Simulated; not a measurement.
# Au(111) / 3 × (3 Pd(111), 3 Au(111)) / Au(111): do interface resistances add?

Do coherent reflections add up in Au(111) / 3 × (3 Pd(111), 3 Au(111)) / Au(111)?

Main program and level: unnamed code; plane-wave DFT, PBE, PAW files; ballistic transport by layer matching (Landauer), zero bias; PAW set soft_1.

This is a report of a sequence of runs, with most program output left out.

### Step 1. Starting point

The cell holds 24 atoms: 15 Au and 9 Pd. Cell: a = 2.884 Å, b = 2.884 Å, c = 53.706 Å, α = 90.0°, β = 90.0°, γ = 120.0°. It derives from Au and Pd. Regions: lead, 9 atoms (9 Au); films, 15 atoms (9 Pd and 6 Au). The structure is stacked along c, and the current runs across the ab planes.

### Step 2. With 3 films

The film is laid into the lead at the lead's in-plane lattice, and the cell closes on the lead's own image. The mesh across the current, 30×30, is finer than the density's, because channels open and close sharply across the zone. Energies from -1 to 1 eV in steps of 0.036 eV cover the slope of the Fermi function at 300 K, so the program can form a conductance.

The input, input.yaml:

```yaml
crystal:
  lattice:
    - [2.8837582304, 0.0, 0.0]
    - [-1.4418791152, 2.4974078859, 0.0]
    - [0.0, 0.0, 53.7058983184]
  atoms:
    - { symbol: Au, position: [0.0, 0.0, 0.0219210441] }
    - { symbol: Au, position: [0.3333333333, 0.6666666667, 0.0657631324] }
    - { symbol: Au, position: [0.6666666667, 0.3333333333, 0.1096052207] }
    - { symbol: Au, position: [0.0, 0.0, 0.153447309] }
    - { symbol: Pd, position: [0.3333333333, 0.6666666667, 0.1943888351] }
    - { symbol: Pd, position: [0.6666666667, 0.3333333333, 0.2324297991] }
    - { symbol: Pd, position: [0.0, 0.0, 0.2704707631] }
    - { symbol: Au, position: [0.3333333333, 0.6666666667, 0.3114122892] }
    - { symbol: Au, position: [0.6666666667, 0.3333333333, 0.3552543775] }
    - { symbol: Au, position: [0.0, 0.0, 0.3990964658] }
    - { symbol: Pd, position: [0.3333333333, 0.6666666667, 0.4400379919] }
    - { symbol: Pd, position: [0.6666666667, 0.3333333333, 0.4780789559] }
    - { symbol: Pd, position: [0.0, 0.0, 0.5161199198] }
    - { symbol: Au, position: [0.3333333333, 0.6666666667, 0.557061446] }
    - { symbol: Au, position: [0.6666666667, 0.3333333333, 0.6009035342] }
    - { symbol: Au, position: [0.0, 0.0, 0.6447456225] }
    - { symbol: Pd, position: [0.3333333333, 0.6666666667, 0.6856871487] }
    - { symbol: Pd, position: [0.6666666667, 0.3333333333, 0.7237281126] }
    - { symbol: Pd, position: [0.0, 0.0, 0.7617690766] }
    - { symbol: Au, position: [0.3333333333, 0.6666666667, 0.8027106027] }
    - { symbol: Au, position: [0.6666666667, 0.3333333333, 0.846552691] }
    - { symbol: Au, position: [0.0, 0.0, 0.8903947793] }
    - { symbol: Au, position: [0.3333333333, 0.6666666667, 0.9342368676] }
    - { symbol: Au, position: [0.6666666667, 0.3333333333, 0.9780789559] }
kpoints:
  mp_grid: { grid: [15, 15, 1] }
hamiltonian:
  xc: pbe
  pseudopotentials: { kind: paw, paw: { folder: soft_1 } }
scf:
  occupations: { method: fermi_dirac, width: 0.1 }
output:
  transmission: { leads: [[0, 1]], kmesh: [30, 30], e_range: [-1.0, 1.0], de: 0.036 }
  write_potential: true
  write_density: true
  volumetric_format: npy
  elf: true
```

The run is started by

```sh
dft run input.yaml --threads 4 --pin off --max-ram 8192MiB --backend cpu --events-out ev --progress --plain --runs-dir out
```

Wall time 5 min (4 threads of Intel Xeon Platinum 8259CL at 2.50GHz (Skylake/Cascade Lake), shared host); peak memory 3.1 GiB.

Numbers from this step:

```yaml
free_energy: -260023.8777 eV
energy_at_zero_smearing: -260023.5847 eV
fermi_energy: 20.31 eV
cell_area: 7.202 Å²
step_of_the_lead_s_potential: 2.5 meV
ballistic_conductance_of_the_lead: 8.54e14 S/m²
estimated_errors_of_the_lead_s_conductance: 0, 4.1, 0.3 % (band edges, k-mesh, distance from neutral)
lead_conductance_per_cell: 0.7942 G₀
conductance_of_the_junction: 5.73e14 S/m²
junction_conductance_per_cell: 0.5322 G₀
estimated_errors_of_the_junction_s_conductance: 0, 0, 4.3, 1.8, 1.5 % (energy step, band edges, k-mesh, leads' steps, distance from neutral)
area_resistance_that_the_stack_adds_contact_term_taken_off_spin_by_spin: 0.5763 fΩ m²
```

Per spin. The transmission, zone mean by energy, zero at the Fermi level:

| energy (eV) | transmission, zone mean |
| --- | --- |
| -1.000 | 0.431 |
| -0.928 | 0.467 |
| -0.856 | 0.535 |
| -0.784 | 0.493 |
| -0.712 | 0.555 |
| -0.676 | 0.607 |
| -0.604 | 0.573 |
| -0.568 | 0.627 |
| -0.532 | 0.615 |
| -0.460 | 0.562 |
| -0.388 | 0.563 |
| -0.316 | 0.536 |
| -0.244 | 0.550 |
| -0.172 | 0.533 |
| -0.100 | 0.498 |
| -0.028 | 0.527 |
| 0.008 | 0.527 |
| 0.080 | 0.583 |
| 0.152 | 0.534 |
| 0.224 | 0.575 |
| 0.296 | 0.607 |
| 0.368 | 0.574 |
| 0.440 | 0.571 |
| 0.512 | 0.577 |
| 0.584 | 0.562 |
| 0.656 | 0.604 |
| 0.692 | 0.577 |
| 0.764 | 0.584 |
| 0.836 | 0.608 |
| 0.908 | 0.581 |
| 0.980 | 0.577 |

Per spin. Table of open channels, zone mean, lead by energy, zero at the Fermi level:

energy (eV), open channels, zone mean, lead and a bar from the least value:
```
   -1.000      0.657 
   -0.928      0.683 ####
   -0.856      0.697 #####
   -0.784      0.710 #######
   -0.712      0.723 #########
   -0.676      0.723 #########
   -0.604      0.723 #########
   -0.532      0.737 ###########
   -0.460      0.737 ###########
   -0.388      0.750 #############
   -0.316      0.790 ##################
   -0.244      0.783 #################
   -0.172      0.783 #################
   -0.100      0.783 #################
   -0.028      0.797 ###################
    0.008      0.797 ###################
    0.080      0.797 ###################
    0.152      0.797 ###################
    0.224      0.843 #########################
    0.296      0.843 #########################
    0.368      0.837 #########################
    0.440      0.837 #########################
    0.512      0.837 #########################
    0.584      0.837 #########################
    0.656      0.837 #########################
    0.692      0.837 #########################
    0.764      0.850 ##########################
    0.836      0.863 ############################
    0.908      0.877 ##############################
    0.980      0.873 ##############################
```

Transmission over k1 and k2. At 0.0080 eV from the Fermi level.

log10 of the mean of each cell; the least values stand at a floor. Values, 12 rows by 16 columns:
```
-0.3  0.0 -0.3 -0.6 -0.7 -0.6 -0.4 -0.1  0.0 -0.9 -4.9 -6.0 -6.0 -6.0 -6.0 -4.1
-1.1 -0.1  0.0  0.0  0.0  0.0  0.0  0.0  0.0 -0.3 -1.6 -5.9 -6.0 -6.0 -6.0 -6.0
-3.6 -0.3  0.0  0.0  0.0  0.0  0.0  0.0  0.0  0.0 -0.3 -1.3 -6.0 -6.0 -6.0 -6.0
-3.6 -0.4  0.0  0.0  0.0  0.0 -0.1 -0.1  0.0  0.0  0.0 -0.1 -0.9 -3.8 -6.0 -6.0
-1.1 -0.2  0.0  0.0  0.0 -0.2 -0.3 -0.6 -0.2 -0.2  0.0  0.0  0.0 -0.4 -0.9 -3.0
-0.1  0.0  0.0  0.0  0.0 -0.1 -0.3 -6.0 -1.5 -0.5 -0.1  0.0  0.0  0.0 -0.1 -0.2
-0.7 -0.3 -0.1  0.0  0.0  0.0 -0.2 -0.6 -0.9 -0.6 -0.5 -0.1  0.0  0.0  0.0 -0.2
-4.1 -4.4 -1.4 -0.5 -0.1  0.0  0.0 -0.1 -0.1 -0.5 -0.2  0.0  0.0  0.0  0.0 -1.0
-6.0 -6.0 -6.0 -5.0 -1.0 -0.2  0.0  0.0  0.0  0.0  0.0  0.0  0.0  0.0  0.0 -1.6
-5.4 -6.0 -6.0 -6.0 -5.4 -1.3 -0.2  0.0  0.0  0.0  0.0  0.0  0.0  0.0  0.0 -0.9
-2.9 -6.0 -6.0 -6.0 -6.0 -5.4 -1.3 -0.1  0.0  0.0 -0.1 -0.1 -0.1 -0.1  0.0 -0.2
-0.4 -1.8 -4.3 -5.7 -6.0 -5.1 -3.3 -0.5  0.0 -0.5 -1.4 -1.9 -1.7 -1.1 -0.5 -0.2
```
Columns: k1 (b1) from -0.5 to 0.467; rows upwards: k2 (b2) from -0.5 to 0.467.

Open channels over k1 and k2. At 0.0080 eV from the Fermi level.

Values, 12 rows by 16 columns, each cell a mean:
```
1.00 1.00 1.00 1.00 1.00 1.00 1.00 1.00 1.00 1.00 0.13 0.00 0.00 0.00 0.03 0.61
1.00 1.00 1.00 1.00 1.00 1.00 1.00 1.00 1.00 1.00 0.69 0.08 0.00 0.00 0.00 0.00
1.00 1.00 1.00 1.00 1.00 1.00 1.00 1.00 1.00 1.00 1.00 0.89 0.27 0.00 0.00 0.00
1.00 1.00 1.00 1.00 1.00 1.00 1.00 1.00 1.00 1.00 1.00 1.00 0.96 0.48 0.00 0.00
1.00 1.00 1.00 1.00 1.00 1.00 0.99 0.80 0.89 1.00 1.00 1.00 1.00 1.00 0.76 0.60
1.00 1.00 1.00 1.00 1.00 1.00 0.93 0.00 0.09 0.73 1.00 1.00 1.00 1.00 1.00 1.00
1.00 1.00 1.00 1.00 1.00 1.00 1.00 0.79 0.20 0.52 1.00 1.00 1.00 1.00 1.00 1.00
0.63 0.20 0.68 1.00 1.00 1.00 1.00 1.00 1.00 1.00 1.00 1.00 1.00 1.00 1.00 1.00
0.53 0.00 0.00 0.43 0.95 1.00 1.00 1.00 1.00 1.00 1.00 1.00 1.00 1.00 1.00 1.00
0.53 0.00 0.00 0.00 0.23 0.87 1.00 1.00 1.00 1.00 1.00 1.00 1.00 1.00 1.00 1.00
0.63 0.01 0.00 0.00 0.00 0.05 0.76 1.00 1.00 1.00 1.00 1.00 1.00 1.00 1.00 1.00
1.00 0.65 0.40 0.40 0.40 0.40 0.76 1.00 1.00 1.00 1.00 1.00 1.00 1.00 1.00 1.00
```
Columns: k1 (b1) from -0.5 to 0.467; rows upwards: k2 (b2) from -0.5 to 0.467.

ELF in the ca plane at fractional y = 0.000, with atoms of Au and Pd within 0.2 Å of it. It is the smooth field of the valence electrons, not physical close to the nuclei.

Values, 5 rows by 16 columns, each cell a mean:
```
0.53 0.22 0.21 0.15 0.20 0.21 0.44 0.55 0.24 0.18 0.17 0.19 0.30 0.36 0.27 0.21
0.31 0.23 0.34 0.21 0.32 0.26 0.27 0.32 0.21 0.28 0.20 0.29 0.21 0.30 0.21 0.33
0.21 0.24 0.40 0.23 0.37 0.30 0.20 0.22 0.23 0.36 0.22 0.37 0.20 0.19 0.22 0.40
0.39 0.22 0.28 0.19 0.27 0.23 0.33 0.40 0.21 0.23 0.19 0.23 0.24 0.38 0.23 0.28
0.58 0.23 0.19 0.13 0.18 0.20 0.48 0.61 0.26 0.18 0.16 0.19 0.31 0.30 0.29 0.20
```
Columns run along c (16.0 Å, from fractional 0.02 to 0.32 of the cell), rows up along a (2.9 Å). Atoms in or near the plane, at fractional coordinates: Au at (0.15, 0.00), Pd at (0.27, 0.00).

Valence density in the ca plane at fractional y = 0.000, with atoms of Au and Pd within 0.2 Å of it. It is the smooth field of the valence electrons, not physical close to the nuclei.

Ten steps, logarithmic in the rise over the least value, from '0' (0 e/Å³) to '9' (14 e/Å³), each cell a mean:
```
98521111000011112589973111000001114799741111
76311222100122211467752112211112112577521122
43112343211244311234321133321233321233211344
11112454311355421111111234432244421111112355
22112344311344321122211234422244321122111344
64211233211233211356531123211123212455421233
87421111100111112578862111100011113788631111
98521010000001012689973100000000114899841111
```
Columns run along c (16.0 Å, from fractional 0.02 to 0.32 of the cell), rows up along a (2.9 Å). Atoms in or near the plane, at fractional coordinates: Au at (0.15, 0.00), Pd at (0.27, 0.00).

Electrostatic potential energy in the ca plane at fractional y = 0.000, with atoms of Au and Pd within 0.2 Å of it. With pseudopotentials it is smooth inside the atoms' cores, unlike the true potential.

Ten even steps from '0' (-29 eV) to '9' (23 eV), each cell a mean:
```
00589999999999998400027999999999996100169999
13799988999988999731258999999999998522589988
68999766899866799976789987789877899877899866
99998645799754689999999975689865699999999754
89998656899755789988899976689866799988999755
45899878999887899854479988899988899744799877
01699999999999999510038999999999997200279999
00489999999999998300017999999999996000069999
```
Columns run along c (16.0 Å, from fractional 0.02 to 0.32 of the cell; values clipped at the 3rd and 97th percentile), rows up along a (2.9 Å). Atoms in or near the plane, at fractional coordinates: Au at (0.15, 0.00), Pd at (0.27, 0.00).

The lead's potential steps by 2.5 meV from period to period, small in itself. The program estimates the junction's conductance to 4.3 % from the k-mesh, 1.5 % from the leads' distance from neutral and 1.8 % from their steps.

By hand: 1/G − 1/G_lead = 1/0.5725 − 1/0.8544 = 0.576 fΩ m² with G in 10¹⁵ S/m².

### Step 3. With 4 films, bilayers 4

The stack now holds 4 films; the k-mesh follows the cell, and the energies span -0.27 to 0.27 eV.

System of this step: Au(111) / 4 × (3 Pd(111), 3 Au(111)) / Au(111). The cell holds 30 atoms: 18 Au and 12 Pd. Its edges and angles: a = 2.884 Å, b = 2.884 Å, c = 66.899 Å, α = 90.0°, β = 90.0°, γ = 120.0°. It derives from Au and Pd. Regions: lead, 9 atoms (9 Au); films, 21 atoms (12 Pd and 9 Au). The structure is stacked along c, and the current runs across the ab planes.

The input, input.yaml:

```yaml
crystal:
  lattice:
    - [2.8837582304, 0.0, 0.0]
    - [-1.4418791152, 2.4974078859, 0.0]
    - [0.0, 0.0, 66.8987069539]
  atoms:
    - { symbol: Au, position: [0.0, 0.0, 0.0175980885] }
    - { symbol: Au, position: [0.3333333333, 0.6666666667, 0.0527942656] }
    - { symbol: Au, position: [0.6666666667, 0.3333333333, 0.0879904427] }
    - { symbol: Au, position: [0.0, 0.0, 0.1231866197] }
    - { symbol: Pd, position: [0.3333333333, 0.6666666667, 0.1560542421] }
    - { symbol: Pd, position: [0.6666666667, 0.3333333333, 0.1865933099] }
    - { symbol: Pd, position: [0.0, 0.0, 0.2171323776] }
    - { symbol: Au, position: [0.3333333333, 0.6666666667, 0.25] }
[... 18 atom lines left out ...]
    - { symbol: Au, position: [0.6666666667, 0.3333333333, 0.8768133803] }
    - { symbol: Au, position: [0.0, 0.0, 0.9120095573] }
    - { symbol: Au, position: [0.3333333333, 0.6666666667, 0.9472057344] }
    - { symbol: Au, position: [0.6666666667, 0.3333333333, 0.9824019115] }
kpoints:
  mp_grid: { grid: [15, 15, 1] }
hamiltonian:
  xc: pbe
  pseudopotentials: { kind: paw, paw: { folder: soft_1 } }
scf:
  occupations: { method: fermi_dirac, width: 0.1 }
output:
  transmission:
    leads: [[0, 1]]
    kmesh: [30, 30]
    e_range: [-0.27, 0.27]
    de: 0.036
  write_potential: true
  write_density: true
  volumetric_format: npy
```

Run time: 3.6 min. Hardware: 4 threads; peak memory 4.7 GiB; 14 min of CPU time.

Numbers from this step:

```yaml
free_energy: -320396.1272 eV
energy_at_zero_smearing: -320395.7456 eV
fermi_energy: 20.28 eV
step_of_the_lead_s_potential: 2.6 meV
ballistic_conductance_of_the_lead: 8.55e14 S/m²
lead_conductance_per_cell: 0.7943 G₀
conductance_of_the_junction: 5.67e14 S/m²
junction_conductance_per_cell: 0.5266 G₀
estimated_errors_of_the_junction_s_conductance: 1.1, 0.4, 4.5, 2.4, 2.9 % (energy step, band edges, k-mesh, leads' steps, distance from neutral)
area_resistance_that_the_stack_adds_contact_term_taken_off_spin_by_spin: 0.5949 fΩ m²
```

Per spin. Table of transmission, zone mean by energy, zero at the Fermi level:

| energy (eV) | transmission, zone mean |
| --- | --- |
| -0.270 | 0.541 |
| -0.234 | 0.539 |
| -0.198 | 0.492 |
| -0.162 | 0.541 |
| -0.126 | 0.524 |
| -0.090 | 0.491 |
| -0.054 | 0.490 |
| -0.018 | 0.505 |
| 0.018 | 0.537 |
| 0.054 | 0.580 |
| 0.090 | 0.566 |
| 0.126 | 0.534 |
| 0.162 | 0.527 |
| 0.198 | 0.539 |
| 0.234 | 0.556 |
| 0.270 | 0.591 |

The conductance of the junction is 5.7e14 S/m², 1.1 % under the 5.7e14 S/m² of the last finished run, within the error estimates, leads' steps apart, of 4.3 and 4.5 %.

### Step 4. With 5 films, bilayers 5

The stack now holds 5 films; the k-mesh follows the cell, and the energies span -0.27 to 0.27 eV.

System of this step: Au(111) / 5 × (3 Pd(111), 3 Au(111)) / Au(111). The cell holds 36 atoms: 21 Au and 15 Pd. Its edges and angles: a = 2.884 Å, b = 2.884 Å, c = 80.092 Å, α = 90.0°, β = 90.0°, γ = 120.0°. It derives from Au and Pd. Regions: lead, 9 atoms (9 Au); films, 27 atoms (15 Pd and 12 Au). The structure is stacked along c, and the current runs across the ab planes.

The input, input.yaml:

```yaml
crystal:
  lattice:
    - [2.8837582304, 0.0, 0.0]
    - [-1.4418791152, 2.4974078859, 0.0]
    - [0.0, 0.0, 80.0915155894]
  atoms:
    - { symbol: Au, position: [0.0, 0.0, 0.0146993019] }
    - { symbol: Au, position: [0.3333333333, 0.6666666667, 0.0440979057] }
    - { symbol: Au, position: [0.6666666667, 0.3333333333, 0.0734965095] }
    - { symbol: Au, position: [0.0, 0.0, 0.1028951133] }
    - { symbol: Pd, position: [0.3333333333, 0.6666666667, 0.1303487259] }
    - { symbol: Pd, position: [0.6666666667, 0.3333333333, 0.1558573472] }
    - { symbol: Pd, position: [0.0, 0.0, 0.1813659686] }
    - { symbol: Au, position: [0.3333333333, 0.6666666667, 0.2088195811] }
[... 24 atom lines left out ...]
    - { symbol: Au, position: [0.6666666667, 0.3333333333, 0.8971048867] }
    - { symbol: Au, position: [0.0, 0.0, 0.9265034905] }
    - { symbol: Au, position: [0.3333333333, 0.6666666667, 0.9559020943] }
    - { symbol: Au, position: [0.6666666667, 0.3333333333, 0.9853006981] }
kpoints:
  mp_grid: { grid: [15, 15, 1] }
hamiltonian:
  xc: pbe
  pseudopotentials: { kind: paw, paw: { folder: soft_1 } }
scf:
  occupations: { method: fermi_dirac, width: 0.1 }
output:
  transmission:
    leads: [[0, 1]]
    kmesh: [30, 30]
    e_range: [-0.27, 0.27]
    de: 0.036
  write_potential: true
  write_density: true
  volumetric_format: npy
```

It took 5.2 min on 4 threads; peak memory 6.5 GiB.

This step gave:

* free energy: -380768.3766 eV
* energy at zero smearing: -380767.9062 eV
* Fermi energy: 20.25 eV
* estimated errors of the lead's conductance: 0, 4.1, 0.4 % (band edges, k-mesh, distance from neutral)
* lead conductance per cell: 0.7944 G₀
* conductance of the junction: 5.61e14 S/m²
* junction conductance per cell: 0.5213 G₀
* estimated errors of the junction's conductance: 0.4, 0.4, 4.7, 2.7, 2.8 % (energy step, band edges, k-mesh, leads' steps, distance from neutral)
* area resistance that the stack adds (contact term taken off, spin by spin): 0.6128 fΩ m²

Per spin. Transmission, zone mean against energy, zero at the Fermi level:

| energy (eV) | transmission, zone mean |
| --- | --- |
| -0.270 | 0.535 |
| -0.234 | 0.538 |
| -0.198 | 0.492 |
| -0.162 | 0.530 |
| -0.126 | 0.540 |
| -0.090 | 0.490 |
| -0.054 | 0.498 |
| -0.018 | 0.507 |
| 0.018 | 0.533 |
| 0.054 | 0.554 |
| 0.090 | 0.555 |
| 0.126 | 0.547 |
| 0.162 | 0.517 |
| 0.198 | 0.536 |
| 0.234 | 0.593 |
| 0.270 | 0.583 |

The conductance of the junction is 5.6e14 S/m², 1.00 % under the 5.7e14 S/m² of the last finished run, within the error estimates, leads' steps apart, of 4.5 and 4.7 %.

### Step 5. The ladder

Times are for 4 threads of Intel Xeon Platinum 8259CL at 2.50GHz (Skylake/Cascade Lake), shared host. Results by setting:

| no. | bilayers | area resistance that the stack adds (contact term taken off, spin by spin) (fΩ m²) | conductance of the junction (S/m²) | time | memory (GiB) |
| --- | --- | --- | --- | --- | --- |
| 1 | 3 | 0.5763 | 5.73e14 | 5 min | 3.1 |
| 2 | 4 | 0.5949 | 5.67e14 | 3.6 min | 4.7 |
| 3 | 5 | 0.6128 | 5.61e14 | 5.2 min | 6.5 |

### Step 6. With 4 films

A repeat with a deliberate mistake in the input, to see how the program answers it.

This step: plane-wave DFT, PBE, PAW files; ballistic transport by layer matching (Landauer), zero bias; changed: output.transmission.e_range = [1, -1], scf.max_iter = 100.

System of this step: Au(111) / 4 × (3 Pd(111), 3 Au(111)) / Au(111). The cell holds 30 atoms: 18 Au and 12 Pd. Cell: a = 2.884 Å, b = 2.884 Å, c = 66.899 Å, α = 90.0°, β = 90.0°, γ = 120.0°. It derives from Au and Pd. Regions: lead, 9 atoms (9 Au); films, 21 atoms (12 Pd and 9 Au). The structure is stacked along c, and the current runs across the ab planes.

The input, input.yaml:

```yaml
crystal:
  lattice:
    - [2.8837582304, 0.0, 0.0]
    - [-1.4418791152, 2.4974078859, 0.0]
    - [0.0, 0.0, 66.8987069539]
  atoms:
    - { symbol: Au, position: [0.0, 0.0, 0.0175980885] }
    - { symbol: Au, position: [0.3333333333, 0.6666666667, 0.0527942656] }
    - { symbol: Au, position: [0.6666666667, 0.3333333333, 0.0879904427] }
    - { symbol: Au, position: [0.0, 0.0, 0.1231866197] }
    - { symbol: Pd, position: [0.3333333333, 0.6666666667, 0.1560542421] }
    - { symbol: Pd, position: [0.6666666667, 0.3333333333, 0.1865933099] }
    - { symbol: Pd, position: [0.0, 0.0, 0.2171323776] }
    - { symbol: Au, position: [0.3333333333, 0.6666666667, 0.25] }
[... 18 atom lines left out ...]
    - { symbol: Au, position: [0.6666666667, 0.3333333333, 0.8768133803] }
    - { symbol: Au, position: [0.0, 0.0, 0.9120095573] }
    - { symbol: Au, position: [0.3333333333, 0.6666666667, 0.9472057344] }
    - { symbol: Au, position: [0.6666666667, 0.3333333333, 0.9824019115] }
kpoints:
  mp_grid: { grid: [15, 15, 1] }
hamiltonian:
  xc: pbe
  pseudopotentials: { kind: paw, paw: { folder: soft_1 } }
scf:
  occupations: { method: fermi_dirac, width: 0.1 }
  max_iter: 100
output:
  transmission: { leads: [[0, 1]], kmesh: [30, 30], e_range: [1, -1], de: 0.036 }
  write_potential: true
  write_density: true
  volumetric_format: npy
```

It took 0.09 s on 4 threads; peak memory 0.081 GiB.

The program refused the input before any cycle.

The program's message: “Error: invalid value for `output.transmission.e_range`: [1, -1] eV must be finite with min < max”

The change that led to it: output.transmission.e_range = [1, -1].

### Step 7. What came out

| Property | Result |
| --- | --- |
| area resistance, 3 films | 0.576 fΩ m² |
| area resistance, 4 films | 0.595 fΩ m² |
| area resistance, 5 films | 0.613 fΩ m² |

In words: The stack adds 0.58 fΩ m² with 3 films and 0.61 fΩ m² with 5. From 4 films on no step exceeds the two runs' error estimates together, so further interfaces add little that these runs resolve. Atoms sit on ideal sites and aren't relaxed. Spin-orbit coupling is left out, which matters for Au. Pd(111) is stretched by 4.8 % in plane to fit Au(111), at its own atomic volume.

[Logs are printed without paths, hosts, clocks, repeated set-up lines and the standing remarks that a program may print on its own settings, such as how far it seeks lower states.]

[Hosts, paths, dates, database ids (printed as entryN), source tags and the programs' standing remarks are cut or masked in the printed files.]
